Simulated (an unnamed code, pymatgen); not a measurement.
# What cell gives these lines?

A single-phase powder gives the lines below with Co Kα1 X-rays, λ = 1.78896 Å. Its formula is BiB3.

Calculated pattern (pymatgen): kinematic powder X-ray diffraction, neutral independent atoms without anomalous dispersion, Lorentz-polarisation factor of an unpolarised beam without monochromator, isotropic B of 0.61 Å² (Bi) and 1.3 Å² (B). Listed are all lines between 0° and 80°.

2θ in degrees (relative intensity): 27.113 (100), 38.720 (81), 47.908 (40), 55.915 (18), 63.222 (40), 70.084 (30)

Q: What are the crystal system, the lattice parameters and the possible space groups?

Take 1/d² = (2 sin θ/λ)² for each line. The values are whole multiples N of one number, 0.068675 Å⁻², so the metric is cubic with N = h² + k² + l².

| 2θ (°) | 1/d² (Å⁻²) | N | hkl | a = d√N (Å) |
| --- | --- | --- | --- | --- |
| 27.113 | 0.06867 | 1 | 100 | 3.8160 |
| 38.720 | 0.13735 | 2 | 110 | 3.8159 |
| 47.908 | 0.20602 | 3 | 111 | 3.8159 |
| 55.915 | 0.27470 | 4 | 200 | 3.8159 |
| 63.222 | 0.34338 | 5 | 210 | 3.8159 |
| 70.084 | 0.41205 | 6 | 211 | 3.8159 |

Cell: a = 3.8159 Å; volume 55.6 Å³.

In the true structure no condition holds for general hkl: the lattice is primitive. The space group sets no further condition on zones or rows. Absences alone leave P23, Pm-3, P432, P-43m and Pm-3m; intensities must choose among them.

In the model, 1 formula unit of BiB3 fills the cell, 13.9 Å³ a site, density 7.21 g/cm³.

The pattern was computed from this structure, BiB3, Pm-3m (no. 221):

| site | atom | x | y | z |
| --- | --- | --- | --- | --- |
| 1a | Bi | 0 | 0 | 0 |
| 3c | B | 1/2 | 1/2 | 0 |

The structure is made up (other elements in a known structure type) and was relaxed with DFT (PBE) in that symmetry; it need not be stable.

Measured cost of the runs behind these results (BiB3), all on 4 threads of Arm Neoverse V2, shared host:

| program | run | level | atoms | k-mesh | cutoff | wall time |
| --- | --- | --- | --- | --- | --- | --- |
| pymatgen | X-ray powder pattern | – | – | – | – | 1.2 s |
| unnamed code | cell relaxation | PBE | 4 | 8×8×8 | 420 eV | 2.6 s |

[A formula made up here can match a known compound.]
